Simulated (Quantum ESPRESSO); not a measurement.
# MgS (Niningerite): phonons by linear response, part 4 of 5

Wanted: phonon bands, density of states and zone-centre response of MgS (Niningerite).

Quantum ESPRESSO 7.5; DFT LDA, scalar-relativistic, plane waves, PseudoDojo norm-conserving pseudopotentials.

So far. Step 11 (The LO-TO splitting (1 0 0)): The field moves one mode, from 251 to 403 cm⁻¹; the others stay. Step 13 (A changed mass): The top of the path falls from 403 to 341 cm⁻¹, a ratio of 0.85; a mode of that atom alone would give 0.71.

## 15. Linear response at Γ, volume × 0.97

ph.in reads:

```
phonons
&inputph
   prefix = 'x'
   outdir = './tmp'
   fildyn = 's.dyn'
   tr2_ph = 1.0d-18
   epsil = .true.
/
0.000000000000 0.000000000000 0.000000000000
```

Started as:

```bash
> OMP_NUM_THREADS=1 mpirun -n 4 ph.x -nk 4 -in ph.in > ph.out
```

What it wrote:

```text
[banners, grids, parts of the stress and lines that vanish by symmetry left out]
[banner, memory and clock lines left out]
Program PHONON v.7.5

     ./tmp/x.save/

     IMPORTANT: XC functional enforced from input :
     Exchange-correlation= PW
                           (   1   4   0   0   0   0   0)
     Any further DFT definition will be discarded
     Please, verify this is what you really want

     G-vector sticks info

     Reading collected, re-writing distributed wavefunctions in ./tmp/

     Number and degeneracy of irreps per q-point
       N         xq(1)         xq(2)         xq(3)   N irreps
       1   0.000000000   0.000000000   0.000000000       2
        3   3

     Calculation of q =    0.0000000   0.0000000   0.0000000

     phonons

     bravais-lattice index     =            0
     lattice parameter (alat)  =       6.7879  a.u.
     unit-cell volume          =     221.1562 (a.u.)^3
     number of atoms/cell      =            2
     number of atomic types    =            2
     kinetic-energy cut-off    =      92.0000  Ry
     charge density cut-off    =     368.0000  Ry
     convergence threshold     =      1.0E-18
     beta                      =       0.7000
     number of iterations used =            4
     Exchange-correlation= PW
                           (   1   4   0   0   0   0   0)

     celldm(1)=    6.78794  celldm(2)=    0.00000  celldm(3)=    0.00000
     celldm(4)=    0.00000  celldm(5)=    0.00000  celldm(6)=    0.00000

     crystal axes: (cart. coord. in units of alat)
               a(1) = ( -0.7071  0.0000  0.7071 )
               a(2) = (  0.0000  0.7071  0.7071 )
               a(3) = ( -0.7071  0.7071  0.0000 )

     reciprocal axes: (cart. coord. in units 2 pi/alat)
               b(1) = ( -0.7071 -0.7071  0.7071 )
               b(2) = (  0.7071  0.7071  0.7071 )
               b(3) = ( -0.7071  0.7071 -0.7071 )

     Atoms inside the unit cell:

     Cartesian axes

     site n.  atom      mass           positions (alat units)
        1  Mg     24.3050   tau(    1) = (    0.00000    0.00000    0.00000  )
        2  S      32.0600   tau(    2) = (   -0.70711    0.70711    0.70711  )

     Computing dynamical matrix for
                    q = (   0.0000000   0.0000000   0.0000000 )

     49 Sym.Ops. (with q -> -q+G )

     G cutoff =  429.5010  (  26469 G-vectors)     FFT grid: ( 45, 45, 45)
     number of k points=    29
                       cart. coord. in units 2pi/alat
        k(    1) = (   0.0000000   0.0000000   0.0000000), wk =   0.0039062
        k(    2) = (  -0.0883883   0.0883883  -0.0883883), wk =   0.0312500
        k(    3) = (  -0.1767767   0.1767767  -0.1767767), wk =   0.0312500
        [... further k-points left out ...]

     PseudoPot. # 1 for Mg read from file:
     ./pseudo/Mg.upf
     Pseudo is Norm-conserving, Zval = 10.0
     Using radial grid of 1510 points,  4 beta functions with:
                l(1) =   0
                l(2) =   0
                l(3) =   1
                l(4) =   1

     PseudoPot. # 2 for S  read from file:
     ./pseudo/S.upf
     Pseudo is Norm-conserving + core correction, Zval =  6.0
     Using radial grid of 1132 points,  6 beta functions with:
                l(1) =   0
                l(2) =   0
                l(3) =   1
                l(4) =   1
                l(5) =   2
                l(6) =   2

     Mode symmetry, O_h (m-3m)  point group:

     Electric field:
     Dielectric constant
     Born effective charges as d Force / d E

     Atomic displacements:
     There are    2 irreducible representations

     Representation     1      3 modes -  To be done

     Representation     2      3 modes -  To be done

     Alpha used in Ewald sum =   2.8000

     Electric Fields Calculation

      iter #   1   av.it.:   6.9
      thresh= 1.000E-02 alpha_mix =  0.700 |ddv_scf|^2 =  1.759E-07

      iter #   2   av.it.:  12.4
      thresh= 4.194E-05 alpha_mix =  0.700 |ddv_scf|^2 =  2.108E-08

      iter #   3   av.it.:  12.2
      thresh= 1.452E-05 alpha_mix =  0.700 |ddv_scf|^2 =  7.037E-11

      iter #   4   av.it.:  12.4
      thresh= 8.389E-07 alpha_mix =  0.700 |ddv_scf|^2 =  5.006E-13

      iter #   5   av.it.:  12.2
      thresh= 7.075E-08 alpha_mix =  0.700 |ddv_scf|^2 =  1.247E-14

      iter #   6   av.it.:  12.6
      thresh= 1.117E-08 alpha_mix =  0.700 |ddv_scf|^2 =  1.880E-17

      iter #   7   av.it.:  13.2
      thresh= 4.336E-10 alpha_mix =  0.700 |ddv_scf|^2 =  2.135E-19

     End of electric fields calculation

          Dielectric constant in cartesian axis

          (       5.654832683      -0.000000000      -0.000000000 )
          (      -0.000000000       5.654832683       0.000000000 )
          (      -0.000000000       0.000000000       5.654832683 )

          Effective charges (d Force / dE) in cartesian axis without acoustic sum rule applied (asr)

           atom    1  Mg    Mean Z*:        2.27231
      Ex  (        2.27231       -0.00000       -0.00000 )
      Ey  (       -0.00000        2.27231        0.00000 )
      Ez  (       -0.00000        0.00000        2.27231 )
           atom    2  S     Mean Z*:       -2.28528
      Ex  (       -2.28528        0.00000        0.00000 )
      Ey  (        0.00000       -2.28528        0.00000 )
      Ez  (       -0.00000        0.00000       -2.28528 )

          Effective charges Sum: Mean:       -0.01297
             -0.01297        0.00000       -0.00000
              0.00000       -0.01297        0.00000
             -0.00000        0.00000       -0.01297

          Effective charges (d Force / dE) in cartesian axis with asr applied:
           atom    1  Mg    Mean Z*:        2.27880
      E*x (        2.27880       -0.00000       -0.00000 )
      E*y (       -0.00000        2.27880       -0.00000 )
      E*z (        0.00000       -0.00000        2.27880 )
           atom    2  S     Mean Z*:       -2.27880
      E*x (       -2.27880        0.00000        0.00000 )
      E*y (        0.00000       -2.27880        0.00000 )
      E*z (       -0.00000        0.00000       -2.27880 )

     Representation #   1 modes #   1   2   3

     Self-consistent Calculation

      iter #   1   av.it.:   6.7
      thresh= 1.000E-02 alpha_mix =  0.700 |ddv_scf|^2 =  1.183E-07

      iter #   2   av.it.:  12.8
      thresh= 3.440E-05 alpha_mix =  0.700 |ddv_scf|^2 =  1.244E-08

      iter #   3   av.it.:  12.7
      thresh= 1.115E-05 alpha_mix =  0.700 |ddv_scf|^2 =  1.368E-10

      iter #   4   av.it.:  12.5
      thresh= 1.169E-06 alpha_mix =  0.700 |ddv_scf|^2 =  2.612E-13

      iter #   5   av.it.:  13.0
      thresh= 5.111E-08 alpha_mix =  0.700 |ddv_scf|^2 =  6.361E-15

      iter #   6   av.it.:  13.0
      thresh= 7.976E-09 alpha_mix =  0.700 |ddv_scf|^2 =  1.356E-17

      iter #   7   av.it.:  13.4
      thresh= 3.682E-10 alpha_mix =  0.700 |ddv_scf|^2 =  1.965E-19

     End of self-consistent calculation

     Convergence has been achieved

     Representation #   2 modes #   4   5   6

     Self-consistent Calculation

      iter #   1   av.it.:   8.8
      thresh= 1.000E-02 alpha_mix =  0.700 |ddv_scf|^2 =  1.722E-06

      iter #   2   av.it.:  13.1
      thresh= 1.312E-04 alpha_mix =  0.700 |ddv_scf|^2 =  3.536E-08

      iter #   3   av.it.:  12.8
      thresh= 1.881E-05 alpha_mix =  0.700 |ddv_scf|^2 =  2.801E-09

      iter #   4   av.it.:  12.8
      thresh= 5.292E-06 alpha_mix =  0.700 |ddv_scf|^2 =  1.687E-11

      iter #   5   av.it.:  12.9
      thresh= 4.108E-07 alpha_mix =  0.700 |ddv_scf|^2 =  8.554E-14

      iter #   6   av.it.:  13.0
      thresh= 2.925E-08 alpha_mix =  0.700 |ddv_scf|^2 =  1.786E-16

      iter #   7   av.it.:  13.0
      thresh= 1.336E-09 alpha_mix =  0.700 |ddv_scf|^2 =  1.029E-17

      iter #   8   av.it.:  13.6
      thresh= 3.208E-10 alpha_mix =  0.700 |ddv_scf|^2 =  3.219E-21

     End of self-consistent calculation

     Convergence has been achieved

     Number of q in the star =    1
     List of q in the star:
          1   0.000000000   0.000000000   0.000000000

          Dielectric constant in cartesian axis

          (       5.654832683      -0.000000000      -0.000000000 )
          (      -0.000000000       5.654832683       0.000000000 )
          (      -0.000000000       0.000000000       5.654832683 )

          Effective charges (d Force / dE) in cartesian axis without acoustic sum rule applied (asr)

           atom    1  Mg    Mean Z*:        2.27231
      Ex  (        2.27231       -0.00000       -0.00000 )
      Ey  (       -0.00000        2.27231        0.00000 )
      Ez  (       -0.00000        0.00000        2.27231 )
           atom    2  S     Mean Z*:       -2.28528
      Ex  (       -2.28528        0.00000        0.00000 )
      Ey  (        0.00000       -2.28528        0.00000 )
      Ez  (       -0.00000        0.00000       -2.28528 )

          Effective charges Sum: Mean:       -0.01297
             -0.01297        0.00000       -0.00000
              0.00000       -0.01297        0.00000
             -0.00000        0.00000       -0.01297

          Effective charges (d Force / dE) in cartesian axis with asr applied:
           atom    1  Mg    Mean Z*:        2.27880
      E*x (        2.27880       -0.00000       -0.00000 )
      E*y (       -0.00000        2.27880       -0.00000 )
      E*z (        0.00000       -0.00000        2.27880 )
           atom    2  S     Mean Z*:       -2.27880
      E*x (       -2.27880        0.00000        0.00000 )
      E*y (        0.00000       -2.27880        0.00000 )
      E*z (       -0.00000        0.00000       -2.27880 )

     Diagonalizing the dynamical matrix

     q = (    0.000000000   0.000000000   0.000000000 )

 **************************************************************************
     freq (    1) =       0.074511 [THz] =       2.485405 [cm-1]
     freq (    2) =       0.074511 [THz] =       2.485405 [cm-1]
     freq (    3) =       0.074511 [THz] =       2.485405 [cm-1]
     freq (    4) =       8.173554 [THz] =     272.640419 [cm-1]
     freq (    5) =       8.173554 [THz] =     272.640419 [cm-1]
     freq (    6) =       8.173554 [THz] =     272.640419 [cm-1]
 **************************************************************************

     Mode symmetry, O_h (m-3m)  point group:

     freq (   1-   3) =          2.5  [cm-1]   --> T_1u G_15  G_4- I
     freq (   4-   6) =        272.6  [cm-1]   --> T_1u G_15  G_4- I
```

Elapsed: 2 min, on 4 MPI ranks of Intel Xeon at 2.70GHz, shared host; 8.1 min of CPU time.

Read from the output:

| Item | Value |
| --- | --- |
| miss of the charge sum rule | 0.01297 e |
| largest acoustic frequency at the zone centre before the sum rule | 2.49 cm⁻¹ |
| highest optical zone-centre mode (no LO-TO term) | 272.6 cm⁻¹ |
| lowest optical zone-centre mode | 272.6 cm⁻¹ |
| mean high-frequency dielectric constant | 5.655 |
| largest Born charge in size (third of the trace) | 2.285 e |

Born charge (rows field, columns displacement), before the sum rule (e), principal values of the symmetric part by kind of site:

```
atom  atoms with these values    low  middle   high   mean
 Mg1                        1   2.27    2.27   2.27   2.27
  S2                        1  -2.29   -2.29  -2.29  -2.29
```

In full for Mg1:

```
2.27 0.00 0.00
0.00 2.27 0.00
0.00 0.00 2.27
```

High-frequency dielectric tensor:

```
5.65 0.00 0.00
0.00 5.65 0.00
0.00 0.00 5.65
```

The highest optical mode without the LO-TO term lies at 272.6 cm⁻¹.

## 16. Ground state, volume × 1.03

scf.in reads:

```
&control
   calculation = 'scf'
   prefix = 'x'
   outdir = './tmp'
   pseudo_dir = './pseudo'
   tprnfor = .true.
   tstress = .true.
/
&system
   ibrav = 0
   nat = 2
   ntyp = 2
   ecutwfc = 92.0
   occupations = 'fixed'
   nbnd = 10
/
&electrons
   conv_thr = 1.0d-12
   mixing_beta = 0.7
   electron_maxstep = 100
/
ATOMIC_SPECIES
 Mg     24.3050  Mg.upf
 S      32.0600  S.upf
CELL_PARAMETERS angstrom
    -2.591270118    0.000000000    2.591270118
     0.000000000    2.591270118    2.591270118
    -2.591270118    2.591270118    0.000000000
ATOMIC_POSITIONS crystal
 Mg     0.000000000   0.000000000   0.000000000
 S      0.500000000   0.500000000   0.500000000
K_POINTS automatic
 8 8 8 0 0 0
```

Started as:

```bash
> OMP_NUM_THREADS=1 mpirun -n 4 pw.x -nk 4 -in scf.in > scf.out
```

What it wrote:

```text
[banners, grids, parts of the stress and lines that vanish by symmetry left out]
[banner, memory and clock lines left out]
Program PWSCF v.7.5

[...]
kinetic-energy cutoff     =      92.0000  Ry
     charge density cutoff     =     368.0000  Ry
     scf convergence threshold =      1.0E-12
[...]
Exchange-correlation= SLA  PW   NOGX NOGC
                           (   1   4   0   0   0   0   0)
[...]
48 Sym. Ops., with inversion, found
[...]
number of k points=    29
[...]
End of self-consistent calculation
[...]
highest occupied, lowest unoccupied level (ev):     6.3077    8.8946
!    total energy              =    -140.89832930 Ry
[...]
convergence has been achieved in  11 iterations
[...]
atom    1 type  1   force =    -0.00000000    0.00000000    0.00000000
     atom    2 type  2   force =     0.00000000    0.00000000    0.00000000
     Total force =     0.000000     Total SCF correction =     0.000000
[...]
total   stress  (Ry/bohr**3)                   (kbar)     P=      -23.14
[...]
XML data file, charge density, pseudopotentials, collected wavefunctions
```

Run time: 7.3 s. Hardware: 4 MPI ranks; 28 s of CPU time.

Read from the output:

```
volume per atom   : 17.40 Å³
pressure          : -2.314 GPa
gap on the k-mesh : 2.587 eV
```

[end of part 4 of 5]

[Host names and launcher messages were left out of these logs when they were recorded.]

[Logs are printed without paths, hosts, clocks, repeated set-up lines and the standing remarks that a program may print on its own settings, such as how far it seeks lower states.]

[Hosts, paths, dates, database ids (printed as entryN), source tags and the programs' standing remarks are cut or masked in the printed files.]
